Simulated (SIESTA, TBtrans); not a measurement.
# Transport through 21 atomic layers of InP(001), P-terminated, between Au(100) leads (relaxed at zero bias, lead layers held)

Which level of theory is enough for the transmission of 21 atomic layers of InP(001), P-terminated, between Au(100) leads (relaxed at zero bias, lead layers held)? The current runs along the third cell vector; the first and last atoms are layers of the leads.

Calculated with SIESTA 5.4.2 and TBtrans 5.4.2; PBE, numerical atomic orbitals (DZP), PseudoDojo norm-conserving files converted to PSML; other levels are named step by step, in the first sound run; inputs show where later runs differ.

Most raw output is cut from this account.

## (1) The structure

The cell holds 47 atoms: 26 Au, 11 P and 10 In. Cell: a = 4.170 Å, b = 4.170 Å, c = 57.897 Å, α = 90.0°, β = 90.0°, γ = 90.0°. Regions: left electrode layer, 8 atoms (8 Au); scattering region, 31 atoms (10 Au, 11 P and 10 In); right electrode layer, 8 atoms (8 Au). The structure's axis is c.

## (2) Relaxing the channel

The cell was put together by a script, and a conductance hangs on how the channel binds, so the channel relaxes first, in a cell of fixed length. The input lists the atoms that are held; the electrode layers are among them, since they must match the electrode run.

RELAX.fdf reads:

```
SystemLabel RELAX
NumberOfAtoms 47
NumberOfSpecies 3
%block ChemicalSpeciesLabel
  1 79 Au
  2 15 P
  3 49 In
%endblock ChemicalSpeciesLabel
LatticeConstant 1.0 Ang
%block LatticeVectors
  4.170000 0.000000 0.000000
  0.000000 4.170000 0.000000
  0.000000 0.000000 57.897189
%endblock LatticeVectors
AtomicCoordinatesFormat Ang
%block AtomicCoordinatesAndAtomicSpecies
  0.000000 0.000000 1.042500 1
  2.085000 2.085000 1.042500 1
  2.085000 0.000000 3.127500 1
  0.000000 2.085000 3.127500 1
  0.000000 0.000000 5.212500 1
  2.085000 2.085000 5.212500 1
  2.085000 0.000000 7.297500 1
  0.000000 2.085000 7.297500 1
  0.000000 0.000000 9.382500 1
  2.085000 2.085000 9.382500 1
  2.085000 0.000000 11.467500 1
  0.000000 2.085000 11.467500 1
  0.000000 0.000000 12.864953 2
  2.085000 0.000000 14.369067 3
  2.085000 2.085000 15.873181 2
  0.000000 2.085000 17.377295 3
  0.000000 0.000000 18.881410 2
  2.085000 0.000000 20.385524 3
  2.085000 2.085000 21.889638 2
  0.000000 2.085000 23.393752 3
  0.000000 0.000000 24.897866 2
  2.085000 0.000000 26.401980 3
  2.085000 2.085000 27.906094 2
  0.000000 2.085000 29.410208 3
  0.000000 0.000000 30.914323 2
  2.085000 0.000000 32.418437 3
  2.085000 2.085000 33.922551 2
  0.000000 2.085000 35.426665 3
  0.000000 0.000000 36.930779 2
  2.085000 0.000000 38.434893 3
  2.085000 2.085000 39.939007 2
  0.000000 2.085000 41.443121 3
  0.000000 0.000000 42.947236 2
  2.085000 0.000000 44.344689 1
  0.000000 2.085000 44.344689 1
  0.000000 0.000000 46.429689 1
  2.085000 2.085000 46.429689 1
  2.085000 0.000000 48.514689 1
  0.000000 2.085000 48.514689 1
  0.000000 0.000000 50.599689 1
  2.085000 2.085000 50.599689 1
  2.085000 0.000000 52.684689 1
  0.000000 2.085000 52.684689 1
  0.000000 0.000000 54.769689 1
  2.085000 2.085000 54.769689 1
  2.085000 0.000000 56.854689 1
  0.000000 2.085000 56.854689 1
%endblock AtomicCoordinatesAndAtomicSpecies
XC.Functional GGA
XC.Authors PBE
PAO.BasisSize DZP
PAO.EnergyShift 0.01 Ry
PAO.SplitNorm 0.15
Mesh.Cutoff 200 Ry
ElectronicTemperature 1200 K
Spin non-polarized
MaxSCFIterations 100
SCF.MustConverge false
SCF.DM.Tolerance 0.001
SCF.H.Tolerance 0.01 eV
SCF.Mixer.Method Pulay
SCF.Mixer.Weight 0.1
SCF.Mixer.History 8
WriteMullikenPop 1
%block kgrid.MonkhorstPack
  3 0 0 0.0
  0 3 0 0.0
  0 0 1 0.0
%endblock kgrid.MonkhorstPack
MD.TypeOfRun Broyden
MD.Steps 14
MD.MaxForceTol 0.1 eV/Ang
MD.MaxDispl 0.15 Ang
Geometry.Must.Converge false
WriteForces true
WriteMDXmol true
%block Geometry.Constraints
  atom [1 -- 8]
  atom [40 -- 47]
%endblock Geometry.Constraints
```

The run is started by

```bash
> OMP_NUM_THREADS=1 mpirun -n 4 siesta RELAX.fdf > relax.out
```

The job ended after 12 min (4 MPI ranks of Arm Neoverse V1, shared host; peak memory 1.2 GiB).

Step by step:

```
step  energy less that of the first step (eV)
   1                                   0.0000
   2                                  -0.1060
   3                                  -0.3164
   4                                  -0.3435
   5                                  -0.4359
   6                                  -0.4159
   7                                  -0.4846
   8                                  -0.4812
```

The atoms that moved most (Å):

```
atom     dx     dy      dz  length
Au35  0.000  0.000   0.267   0.267
Au11  0.000  0.000  -0.258   0.258
Au37  0.000  0.000   0.118   0.118
Au12  0.000  0.000   0.117   0.117
Au34  0.000  0.000  -0.111   0.111
Au36  0.000  0.000   0.110   0.110
Au10  0.000  0.000  -0.094   0.094
In14  0.000  0.000   0.094   0.094
```

This step gave:

* free energy: -124964.5524 eV
* Fermi energy: -2.661 eV
* orbitals: 817
* largest force component on a free atom: 0.06106 eV/Å
* geometry steps: 9

The path lists 8 of the run's 9 geometries; the energy of the last one is missing from the table. From the first geometry to the last the energy changes by -0.491 eV.

## (3) The electrode

This step: PBE, numerical atomic orbitals (DZP), PseudoDojo norm-conserving files converted to PSML; periodic bulk run (SIESTA 5.4.2).

System of this step: principal layer of the lead. The cell holds 8 atoms: 8 Au. Cell: a = 4.170 Å, b = 4.170 Å, c = 8.340 Å, α = 90.0°, β = 90.0°, γ = 90.0°. The structure's axis is c.

First the electrode alone: a periodic run of one principal layer, saved for the self-energies. Its Fermi level is the reference for all that follows.

ELEC.fdf reads:

```
SystemLabel ELEC
NumberOfAtoms 8
NumberOfSpecies 3
%block ChemicalSpeciesLabel
  1 79 Au
  2 15 P
  3 49 In
%endblock ChemicalSpeciesLabel
LatticeConstant 1.0 Ang
%block LatticeVectors
  4.170000 0.000000 0.000000
  0.000000 4.170000 0.000000
  0.000000 0.000000 8.340000
%endblock LatticeVectors
AtomicCoordinatesFormat Ang
%block AtomicCoordinatesAndAtomicSpecies
  0.000000 0.000000 1.042500 1
  2.085000 2.085000 1.042500 1
  2.085000 0.000000 3.127500 1
  0.000000 2.085000 3.127500 1
  0.000000 0.000000 5.212500 1
  2.085000 2.085000 5.212500 1
  2.085000 0.000000 7.297500 1
  0.000000 2.085000 7.297500 1
%endblock AtomicCoordinatesAndAtomicSpecies
XC.Functional GGA
XC.Authors PBE
PAO.BasisSize DZP
PAO.EnergyShift 0.01 Ry
PAO.SplitNorm 0.15
Mesh.Cutoff 300 Ry
ElectronicTemperature 300 K
Spin non-polarized
MaxSCFIterations 200
SCF.MustConverge true
SCF.DM.Tolerance 0.0001
SCF.H.Tolerance 0.001 eV
SCF.Mixer.Method Pulay
SCF.Mixer.Weight 0.05
SCF.Mixer.History 10
WriteMullikenPop 1
%block kgrid.MonkhorstPack
  6 0 0 0.0
  0 6 0 0.0
  0 0 12 0.0
%endblock kgrid.MonkhorstPack
Diag.ParallelOverK true
TS.HS.Save true
TS.DE.Save true
```

The run is started by

```bash
> OMP_NUM_THREADS=1 mpirun -n 4 siesta ELEC.fdf > periodic.lead.out
```

Elapsed: 20 s, on 4 MPI ranks; peak memory 0.79 GiB.

This step gave:

- free energy: -32251.8585 eV
- Fermi energy: -1.556 eV
- orbitals: 152
- largest coupling past the next principal layer: 0 eV

SIESTA lists orbital radii in bohr. The longest on the lead's atoms, 6.13 bohr, is 3.24 Å, so two such orbitals overlap up to 6.49 Å; the nearest atoms of layers two apart are 10.63 Å apart. The projectors of the pseudopotentials let the Hamiltonian reach a little farther than the overlap.

A principal layer may touch only the next one. The stored Hamiltonian has no element past the next layer.

## (4) Self-consistent junction, 0 V, case PBE, DZP, periodic

This step: PBE, numerical atomic orbitals (DZP), PseudoDojo norm-conserving files converted to PSML; periodic run of the junction (SIESTA 5.4.2).

System of this step: 21 atomic layers of InP(001), P-terminated, between Au(100) leads as built, then relaxed. The cell holds 47 atoms: 26 Au, 11 P and 10 In. Its edges and angles: a = 4.170 Å, b = 4.170 Å, c = 57.897 Å, α = 90.0°, β = 90.0°, γ = 90.0°. Regions: left electrode layer, 8 atoms (8 Au); scattering region, 31 atoms (10 Au, 11 P and 10 In); right electrode layer, 8 atoms (8 Au). The structure's axis is c.

The junction runs as a periodic cell, and its Hamiltonian is saved for the transmission.

DEV.fdf reads:

```
SystemLabel DEV
NumberOfAtoms 47
NumberOfSpecies 3
%block ChemicalSpeciesLabel
  1 79 Au
  2 15 P
  3 49 In
%endblock ChemicalSpeciesLabel
LatticeConstant 1.0 Ang
%block LatticeVectors
  4.170000 0.000000 0.000000
  0.000000 4.170000 0.000000
  0.000000 0.000000 57.897189
%endblock LatticeVectors
AtomicCoordinatesFormat Ang
%block AtomicCoordinatesAndAtomicSpecies
  0.000000 0.000000 1.042500 1
  2.085000 2.085000 1.042500 1
  2.085000 0.000000 3.127500 1
  0.000000 2.085000 3.127500 1
  0.000000 0.000000 5.212500 1
  2.085000 2.085000 5.212500 1
  2.085000 0.000000 7.297500 1
  0.000000 2.085000 7.297500 1
  0.000000 0.000000 9.293120 1
  2.085000 2.085000 9.288013 1
  2.085000 -0.000000 11.209142 1
  -0.000000 2.085000 11.584479 1
  0.000000 -0.000000 12.929326 2
  2.085000 -0.000000 14.462944 3
  2.085000 2.085000 15.928268 2
  0.000000 2.085000 17.413929 3
  0.000000 0.000000 18.895051 2
  2.085000 -0.000000 20.393785 3
  2.085000 2.085000 21.890342 2
  0.000000 2.085000 23.395671 3
  0.000000 -0.000000 24.897943 2
  2.085000 -0.000000 26.402723 3
  2.085000 2.085000 27.906106 2
  -0.000000 2.085000 29.409549 3
  -0.000000 -0.000000 30.914245 2
  2.085000 0.000000 32.416473 3
  2.085000 2.085000 33.921742 2
  0.000000 2.085000 35.418236 3
  0.000000 0.000000 36.916962 2
  2.085000 0.000000 38.398045 3
  2.085000 2.085000 39.883832 2
  0.000000 2.085000 41.350201 3
  -0.000000 -0.000000 42.886793 2
  2.085000 -0.000000 44.234043 1
  -0.000000 2.085000 44.612021 1
  -0.000000 -0.000000 46.540124 1
  2.085000 2.085000 46.547588 1
  2.085000 -0.000000 48.564306 1
  0.000000 2.085000 48.562191 1
  0.000000 0.000000 50.599689 1
  2.085000 2.085000 50.599689 1
  2.085000 0.000000 52.684689 1
  0.000000 2.085000 52.684689 1
  0.000000 0.000000 54.769689 1
  2.085000 2.085000 54.769689 1
  2.085000 0.000000 56.854689 1
  0.000000 2.085000 56.854689 1
%endblock AtomicCoordinatesAndAtomicSpecies
XC.Functional GGA
XC.Authors PBE
PAO.BasisSize DZP
PAO.EnergyShift 0.01 Ry
PAO.SplitNorm 0.15
Mesh.Cutoff 300 Ry
ElectronicTemperature 300 K
Spin non-polarized
MaxSCFIterations 200
SCF.MustConverge true
SCF.DM.Tolerance 0.0001
SCF.H.Tolerance 0.001 eV
SCF.Mixer.Method Pulay
SCF.Mixer.Weight 0.05
SCF.Mixer.History 10
WriteMullikenPop 1
%block kgrid.MonkhorstPack
  6 0 0 0.0
  0 6 0 0.0
  0 0 2 0.0
%endblock kgrid.MonkhorstPack
%block TS.Elecs
  Left
  Right
%endblock TS.Elecs
%block TS.Elec.Left
  HS ELEC.TSHS
  DM-init bulk
  chemical-potential Left
  semi-inf-direction -A3
  electrode-position 1
  bulk true
  Eta 0.0001 eV
  Out-of-core true
  tbt.Out-of-core false
%endblock TS.Elec.Left
%block TS.Elec.Right
  HS ELEC.TSHS
  DM-init bulk
  chemical-potential Right
  semi-inf-direction +A3
  electrode-position end -1
  bulk true
  Eta 0.0001 eV
  Out-of-core true
  tbt.Out-of-core false
%endblock TS.Elec.Right
%block TS.ChemPots
  Left
  Right
%endblock TS.ChemPots
%block TS.ChemPot.Left
  mu V/2
  contour.eq
    begin
      C-Left
      T-Left
    end
%endblock TS.ChemPot.Left
%block TS.Contour.C-Left
  part circle
  from -130.0 eV + V/2 to -10 kT + V/2
  points 40
  method g-legendre
%endblock TS.Contour.C-Left
%block TS.Contour.T-Left
  part tail
  from prev to inf
  points 10
  method g-fermi
%endblock TS.Contour.T-Left
%block TS.ChemPot.Right
  mu -V/2
  contour.eq
    begin
      C-Right
      T-Right
    end
%endblock TS.ChemPot.Right
%block TS.Contour.C-Right
  part circle
  from -130.0 eV - V/2 to -10 kT - V/2
  points 40
  method g-legendre
%endblock TS.Contour.C-Right
%block TS.Contour.T-Right
  part tail
  from prev to inf
  points 10
  method g-fermi
%endblock TS.Contour.T-Right
TS.Elecs.Neglect.Principal true
TS.Contours.Eq.Pole 2.5 eV
%block TS.Contours.nEq
  neq
%endblock TS.Contours.nEq
%block TS.Contour.nEq.neq
  part line
  from -|V|/2 - 5 kT to |V|/2 + 5 kT
  delta 0.02 eV
  method mid-rule
%endblock TS.Contour.nEq.neq
Diag.ParallelOverK true
SaveElectrostaticPotential true
DM.UseSaveDM true
SolutionMethod diagon
TS.HS.Save true
```

The run is started by

```bash
> OMP_NUM_THREADS=1 mpirun -n 4 siesta DEV.fdf > periodic.scf0.out
```

It took 14 min on 4 MPI ranks; peak memory 1.9 GiB.

Numbers from this step:

| Quantity | Value |
| --- | --- |
| free energy | -124966.7736 eV |
| Fermi energy | -2.667 eV |
| orbitals | 817 |
| lead step | -0.03980 eV |

This run is periodic; the leads' self-energies come in only at the next step. Counted from each run's Fermi level, the end layer's on-site energies lie 0.040 eV from those of the bulk electrode, a small step on average.

## (5) T(E) at 0 V, case PBE, DZP, periodic

This step: PBE, numerical atomic orbitals (DZP), PseudoDojo norm-conserving files converted to PSML; Hamiltonian of the periodic cell between leads' self-energies (TBtrans 5.4.2).

With the Hamiltonian fixed, the transmission follows on an energy grid along the real axis; no further self-consistency is needed.

TBT.fdf reads:

```
TS.Voltage 0 eV
TBT.HS DEV.TSHS
%block TBT.k
  8 0 0 0.0
  0 8 0 0.0
  0 0 1 0.0
%endblock TBT.k
%block TBT.Contour.line
  from -1.02 eV to 1.02 eV
  delta 0.04 eV
  method mid-rule
%endblock TBT.Contour.line
TBT.T.Bulk true
TBT.DOS.Gf true
TBT.T.Eig 3
TBT.Elecs.Eta 0.0001 eV
%include DEV.fdf
```

The run is started by

```bash
> OMP_NUM_THREADS=1 mpirun -n 4 tbtrans TBT.fdf > periodic.tbt0.out
```

It took 2.9 min on 4 MPI ranks; peak memory 0.24 GiB.

Numbers from this step:

| Quantity | Value |
| --- | --- |
| transmission at the Fermi level | 0.003729 |
| open channels of the lead | 1.827 |
| conductance | 0.003786 G₀ |
| conductance per area | 1.69e12 S/m² |

One spin. The transmission by energy, zero at the Fermi level:

```csv
energy (eV),transmission
-1.000,0.0756
-0.920,0.0102
-0.800,0.0106
-0.720,0.00989
-0.600,0.00872
-0.520,0.00791
-0.440,0.00701
-0.320,0.00556
-0.240,0.00475
-0.160,0.00416
-0.040,0.00374
0.000,0.00373
0.040,0.00379
0.160,0.00453
0.240,0.00578
0.320,0.00813
0.440,0.0144
0.520,0.0167
0.600,0.0157
0.720,0.0152
0.800,0.0195
0.920,0.101
1.000,0.153
```

At the mean Fermi level; k in fractions of b1, b2. Transmission by k:

```csv
k1,k2,weight,t
-0.375,0,0.03125,3.30e-4
-0.25,0,0.03125,2.42e-4
-0.125,0,0.03125,3.11e-4
0,0,0.01562,0.2338
0.5,0,0.01562,6.07e-4
-0.375,0.125,0.03125,1.64e-6
-0.25,0.125,0.03125,4.59e-6
-0.125,0.125,0.03125,3.39e-5
0,0.125,0.03125,3.11e-4
0.125,0.125,0.03125,3.39e-5
0.25,0.125,0.03125,4.59e-6
0.375,0.125,0.03125,1.64e-6
0.5,0.125,0.03125,8.22e-7
-0.375,0.25,0.03125,2.22e-9
-0.25,0.25,0.03125,1.81e-8
-0.125,0.25,0.03125,4.85e-6
0,0.25,0.03125,2.37e-4
0.125,0.25,0.03125,4.85e-6
0.25,0.25,0.03125,1.81e-8
0.375,0.25,0.03125,2.22e-9
0.5,0.25,0.03125,2.48e-9
-0.375,0.375,0.03125,1.14e-7
-0.25,0.375,0.03125,2.36e-9
-0.125,0.375,0.03125,1.61e-6
0,0.375,0.03125,3.58e-4
0.125,0.375,0.03125,1.61e-6
0.25,0.375,0.03125,2.36e-9
0.375,0.375,0.03125,1.14e-7
0.5,0.375,0.03125,3.07e-8
-0.375,0.5,0.03125,2.98e-8
-0.25,0.5,0.03125,2.07e-9
-0.125,0.5,0.03125,5.44e-7
0,0.5,0.01562,4.89e-4
0.5,0.5,0.01562,2.53e-16
```

Mulliken DOS an atom, one spin over height of the atomic layer and energy from the Fermi level.

Ten even steps from '_' (0.00 states/eV) to '@' (0.46 states/eV), each cell a mean:
```
::::::::..................................::::----::
--::::::....__________________________....::::::::--
--::::::..______________________________..::::::----
--::::::..______________________________..::::::----
----::::..______________________________..::::::----
::::::::..______________________________..::::::::::
::::::....______________________________....::::::::
::::::....______________________________....::::::--
::::::....________________________________..::::::--
::::::..__________________________________..::::::::
::----..__________________________________..--::::::
----++....________________________________..==--::::
----==....______________________________....==----::
::--==....______________________________....==------
--====....______________________________..::++@@@@##
------....______________________________....====++==
------....______________________________....--------
::::--....______________________________....----::::
::::--....______________________________....--::::::
::----....______________________________....----::::
::----....______________________________....----::::
--++##::==..==..==..==..==..==..==..==..==::##++----
```
Columns: height of the atomic layer (Å) from 9.29 to 48.6 (not evenly spaced); rows upwards: energy from the Fermi level (eV) from -1 to 1.

One spin. Table of open channels of the lead by energy, zero at the Fermi level:

```
energy (eV)  open channels of the lead
     -1.000                       1.58
     -0.920                       1.58
     -0.880                       1.58
     -0.800                       1.70
     -0.720                       1.70
     -0.640                       1.76
     -0.600                       1.76
     -0.520                       1.76
     -0.440                       1.76
     -0.360                       1.76
     -0.320                       1.70
     -0.240                       1.70
     -0.160                       1.83
     -0.120                       1.83
     -0.040                       1.83
      0.000                       1.83
      0.040                       1.83
      0.120                       1.83
      0.160                       2.01
      0.240                       2.01
      0.320                       2.01
      0.360                       2.01
      0.440                       2.01
      0.520                       2.01
      0.600                       2.01
      0.640                       1.89
      0.720                       2.01
      0.800                       2.14
      0.880                       2.14
      0.920                       2.14
      1.000                       1.89
```

One spin; device region. Density of states, device against energy, zero at the Fermi level; read off at these points:

energy (eV), density of states, device (states/eV) and a bar from the least value:
```
   -1.000       8.39 ##############################
   -0.960       3.00 #####
   -0.880       2.21 ##
   -0.840       2.13 #
   -0.800       2.07 #
   -0.720       1.95 #
   -0.680       1.98 #
   -0.640       1.98 #
   -0.560       2.13 #
   -0.520       2.18 ##
   -0.440       2.20 ##
   -0.400       2.27 ##
   -0.360       7.69 ###########################
   -0.280       2.36 ##
   -0.240       2.38 ##
   -0.200       2.29 ##
   -0.120       2.25 ##
   -0.080       2.26 ##
   -0.040       2.38 ###
    0.000       2.12 #
    0.040       2.01 #
    0.080       1.90 
    0.120       1.83 
    0.200       1.87 
    0.240       1.86 
    0.280       1.85 
    0.360       1.85 
    0.400       1.86 
    0.440       1.88 
    0.520       1.95 #
    0.560       2.01 #
    0.640       2.49 ###
    0.680       2.23 ##
    0.720       2.23 ##
    0.800       2.26 ##
    0.840       2.33 ##
    0.880       2.51 ###
    0.960       3.39 #######
    1.000       2.60 ####
```

The eigenchannel transmission by energy, zero at the Fermi level:

| energy (eV) | channel 1 | channel 2 |
| --- | --- | --- |
| -1.000 | 0.0756 | 3.3e-5 |
| -0.920 | 0.0102 | 2.2e-5 |
| -0.800 | 0.0106 | 1.4e-5 |
| -0.720 | 0.00987 | 1.1e-5 |
| -0.600 | 0.00871 | 8.7e-6 |
| -0.520 | 0.00790 | 7.8e-6 |
| -0.440 | 0.00700 | 7.4e-6 |
| -0.320 | 0.00555 | 7.5e-6 |
| -0.240 | 0.00474 | 8.1e-6 |
| -0.160 | 0.00416 | 9.2e-6 |
| -0.040 | 0.00373 | 1.2e-5 |
| 0.000 | 0.00372 | 1.4e-5 |
| 0.040 | 0.00377 | 1.6e-5 |
| 0.160 | 0.00450 | 2.9e-5 |
| 0.240 | 0.00573 | 4.6e-5 |
| 0.320 | 0.00805 | 7.9e-5 |
| 0.440 | 0.0142 | 1.4e-4 |
| 0.520 | 0.0165 | 2.2e-4 |
| 0.600 | 0.0153 | 3.8e-4 |
| 0.720 | 0.0142 | 0.00105 |
| 0.800 | 0.0169 | 0.00262 |
| 0.920 | 0.0838 | 0.0169 |
| 1.000 | 0.116 | 0.0369 |

The conductance is 0.00379 G0. At the Fermi level one eigenchannel carries it, with T = 0.0037 (means over the transverse mesh). A single transverse k-point gives 98 % of T at the Fermi level, so the value hangs on the mesh. By hand: With G0 = 2e²/h = 77.48 µS, G = 0.00379 × 77.48 µS = 0.293 µS, a resistance of 3.41 MΩ a cell. Per area that is a resistance of 0.593 Ω µm². The largest transmission lies at normal incidence, 0.23.

(Continued in part 2 of 2.)

[Logs are printed without paths, hosts, clocks, repeated set-up lines and the standing remarks that a program may print on its own settings, such as how far it seeks lower states.]

[Hosts, paths, dates, database ids (printed as entryN), source tags and the programs' standing remarks are cut or masked in the printed files.]
